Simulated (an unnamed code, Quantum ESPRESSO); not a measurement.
# Strain gauge factor of the direct gap in a hypothetical honeycomb GaN monolayer, with an extrapolation to 3 % strain

A thin sheet on a substrate is stretched or squeezed by the lattice mismatch, and its gap moves with it. For an optical use one wants to know how far the least direct gap shifts for each per cent of strain, and how far outside the computed range that rule may be carried. The example is a single honeycomb layer of GaN, a hypothetical material not known to exist free-standing. Four computed gaps are fitted, and a fifth, at 3 %, is kept back as a test. The first attempt contains an error in one conversion; it is found and corrected further on.

## The straight line

Let $\epsilon$ be the relative change of the in-plane lattice constant, equal in both directions. To first order each band edge moves in proportion to $\epsilon$, with its deformation potential as the factor. The gap is a difference of two levels, so

$$E_g = E_0 + D\epsilon ,$$

where $D$ is the difference of the two deformation potentials. Terms in $\epsilon^2$ are dropped here.

| quantity | symbol | value | unit | origin |
| --- | --- | --- | --- | --- |
| strain of the withheld run | $\epsilon^*$ | 3 | % | setting of the series |
| gap at −3 % (first fitted row) | $E_a$ | 2.724 | eV | computed [1] |
| gap at 1.5 % (last fitted row) | $E_b$ | 2.308 | eV | computed [1] |

[1] Computed: Quantum ESPRESSO 7.5, plane-wave DFT, PBE, GBRV ultrasoft pseudopotentials.

With $u$ and $w$ the strain and the gap less their means, least squares minimises $\sum (w-Du)^2$. Setting the derivative with respect to $D$ to zero gives $D=\sum uw/\sum u^2=S_{xy}/S_{xx}$, and the line passes through the means.

Fitted rows; u = ε less its mean, w = E_g less its mean; the sums of the last two columns are S_xx and S_xy (computed: Quantum ESPRESSO 7.5, plane-wave DFT, PBE, GBRV ultrasoft pseudopotentials):

| row | ε (%) | E_g (eV) | u | w | u² | u·w |
| --- | --- | --- | --- | --- | --- | --- |
| 1 | −3.0 | 2.724 | −2.25 | 0.1908 | 5.062 | −0.4293 |
| 2 | −1.5 | 2.621 | −0.75 | 0.0878 | 0.562 | −0.0659 |
| 3 | 0.0 | 2.480 | 0.75 | −0.0532 | 0.562 | −0.0399 |
| 4 | 1.5 | 2.308 | 2.25 | −0.2252 | 5.062 | −0.5067 |
| sum | −3.0 | 10.133 |  |  | 11.248 | −1.0418 |
| mean | −0.75 | 2.5332 |  |  |  |  |

$$D=\frac{-1.0418\ \text{eV}\,\%}{11.248\ \%^2}=-0.0926\ \text{eV per \%}=-92.6\ \text{meV per \%}$$

$$E_0=2.5332-(-0.0926)\times(-0.75)=2.4638\ \text{eV}$$

Deformation potentials are usually quoted per unit strain, which brings a factor of 100. Stretching a sheet in both directions changes its area by $2\epsilon$, so the slope is shared between the two directions:

$$D_1=\frac{100\times(-0.0926)}{2}=-4.63\ \text{eV}$$

## A check, and the correction

The line must reproduce the gaps it was fitted to. From −3 % to 1.5 % the strain changes by 0.045. With $D_1=-4.63$ eV the gap should fall by about 0.21 eV, but the table shows a fall of $2.724-2.308=0.416$ eV. The line has lost half its slope.

The slope in eV per % passes the same test, since $0.0926\times4.5$ is about 0.42 eV, so the fault lies in the conversion. Dividing by two gives the change of gap per relative change of *area*. The $\epsilon$ in the formula is a change of *length*, and the computed gaps already contain the effect of stretching both directions at once. The correct value is

$$D_1=100\times(-0.0926)=-9.26\ \text{eV}.$$

## Which gap is meant

Band edges from the vacuum level in the fitted rows, and both gaps (computed: Quantum ESPRESSO 7.5, plane-wave DFT, PBE, GBRV ultrasoft pseudopotentials):

| ε (%) | valence top (eV) | conduction bottom (eV) | fundamental gap (eV) | least direct gap (eV) |
| --- | --- | --- | --- | --- |
| −3 | −5.253 | −2.583 | 2.671 | 2.724 |
| −1.5 | −5.276 | −2.838 | 2.438 | 2.621 |
| 0 | −5.295 | −3.114 | 2.182 | 2.480 |
| 1.5 | −5.310 | −3.404 | 1.907 | 2.308 |

The fundamental gap is indirect throughout these rows: its two edges lie at different wave vectors. It falls by about 0.76 eV over the range, from 2.671 to 1.907 eV, far more than the direct gap, so the gauge factor above must not be used for it. Against the vacuum level the conduction bottom sinks by about 0.82 eV and the valence top by only about 0.06 eV. All edges and gaps are read on a mesh of wave vectors, so an extremum between its points is missed by a little.

## Three predictions for 3 %

**Straight line.** The residuals show how well it describes its own data.

Residuals of the line, E_g less (intercept + slope × ε) (arithmetic):

| ε | E_g | line | residual |
| --- | --- | --- | --- |
| −3.0 | 2.724 | 2.7416 | −0.0176 |
| −1.5 | 2.621 | 2.6027 | 0.0183 |
| 0.0 | 2.480 | 2.4638 | 0.0162 |
| 1.5 | 2.308 | 2.3249 | −0.0169 |

Both end rows lie below the line and both middle rows above it, which is the mark of a downward curvature. The scatter is the root of the sum of squared residuals divided by $n-2=2$, which gives $s=0.024$ eV. At the withheld strain $\epsilon^*$

$$E^*_{\rm lin}=2.4638+(-0.0926)\times3.000=2.186\ \text{eV}.$$

The standard error of this prediction combines the scatter of a single row, the error of the mean, and the error of the slope multiplied by the distance from the centre of the data:

$$\sigma_{\rm pred}=0.024\sqrt{1+\frac14+\frac{3.750^2}{11.248}}=0.038\ \text{eV}$$

The calculations are deterministic, so this is a yardstick for the misfit of the law and not a probability.

**Power law.** Hopping integrals and bonding–antibonding splittings fall roughly as powers of the bond length. If the whole gap did so, and bonds scaled with the lattice constant as in a flat sheet, then

$$E_g=E_0(1+\epsilon)^{-p}\approx E_0\left[1-p\epsilon+\tfrac12p(p+1)\epsilon^2\right].$$

The exponent is taken from the first and last fitted rows, $E_a$ and $E_b$:

$$p=-\frac{\ln(2.308/2.724)}{\ln(1.015/0.97)}=3.65$$

$$E^*_{\rm pow}=2.308\left(\frac{1.03}{1.015}\right)^{-3.65}=2.188\ \text{eV}$$

**Parabola.** For equal steps $h$, a term $c\epsilon^2$ gives the constant second difference $2ch^2$. The mean of the two second differences in the fitted rows is

$$\bar\delta^2=\frac{(2.308-2.480)-(2.621-2.724)}{2}\approx-0.034\ \text{eV}.$$

The next row is the last row plus the last step plus this constant:

$$E^*_{\rm par}=2.308+(2.308-2.480)+(-0.034)=2.102\ \text{eV}$$

## Against the withheld calculation

| quantity | by hand | reference | unit | hand value less reference |
| --- | --- | --- | --- | --- |
| least direct gap on the mesh at 3 %, parabola | 2.102 | 2.113 (a) | eV | −0.011 |
| least direct gap on the mesh at 3 %, straight line | 2.186 | 2.113 (a) | eV | +0.073 |
| least direct gap on the mesh there, power law | 2.188 | 2.113 (a) | eV | +0.075 |

(a) Full calculation of the withheld strain, by Quantum ESPRESSO 7.5, plane-wave DFT, PBE, GBRV ultrasoft pseudopotentials.

The reference is a calculation at the same level as the fitted rows, plane-wave density-functional theory with the PBE functional. It tests the extrapolation, not the gap of a real sheet.

The straight line is too high by 0.073 eV, nearly two standard errors. The cause is shown by the data: successive steps of the gap are about −0.10, −0.14 and −0.17 eV, so the slope steepens with tension. A change in the mesh point where the least direct gap lies could also bend the curve downwards, but a single such change would make a kink. The smooth growth of the steps argues against it.

The power law has the wrong curvature. A falling gap needs $p>0$, and then $p(p+1)$ is positive and the curve bends upwards, whatever the exponent. Its near tie with the line owes something to the fitting: it starts from the last row itself, whereas the least-squares line passes 0.0169 eV above that row. Adding a constant for the different on-site energies of gallium and nitrogen would not mend this, since a constant plus a falling power still bends upwards. The comparison shows that the law fails, not which levels are responsible.

The parabola is too low by 0.011 eV. Its assumption of a constant second difference does not hold exactly, for the differences shrink in size with tension: the fitted rows give −0.038 and then −0.031 eV, and the withheld row gives −0.023 eV. Using −0.034 eV in place of the last value accounts for the whole miss.

The gauge factor is therefore −92.6 meV per % as an average over the fitted range, centred on slight compression. At zero strain the neighbouring rows give a steeper slope, about −0.10 eV per %. For 3 % the parabola is the law to use.

## Where the formula holds

- **Strain.** Between −3 % and 1.5 % the line stays within about 0.02 eV of the computed gaps. It should not be carried further on the tensile side if such accuracy is wanted: at 3 % it already misses by 0.073 eV. There the quadratic term is needed, and the steady shrinking of the second differences shows that higher terms are present too. The atomic heights were held fixed; if compression makes the layer buckle, they must be relaxed. Uniaxial or shear strain needs further deformation potentials.
- **Temperature.** The atoms are at rest. In a warm sheet, lattice vibrations shift the gap and thermal expansion adds its own strain.
- **Size.** The computed layer is unbounded. In ribbons or flakes a few nanometres wide, confinement and edge states matter.
- **Doping.** The computed layer is neutral. At high carrier density, band filling and screening move the absorption edge.
- **Coupling.** PBE gaps are too small, and their shifts are usually more trustworthy than their size. In a single layer the bound electron–hole pair places the optical onset well below the quasiparticle gap, and a substrate changes both by screening or bonding.

Wall times in the study that this comes from, which may hold more runs than are used here (PBE, GaN, k-mesh 12×12×1), on shared hosts:

| program | run | atoms | cutoff | hardware | wall time |
| --- | --- | --- | --- | --- | --- |
| unnamed code | cell relaxation | 2 | 420 eV | 2 threads of AMD EPYC 7R43 (Zen 3) | 4 s |
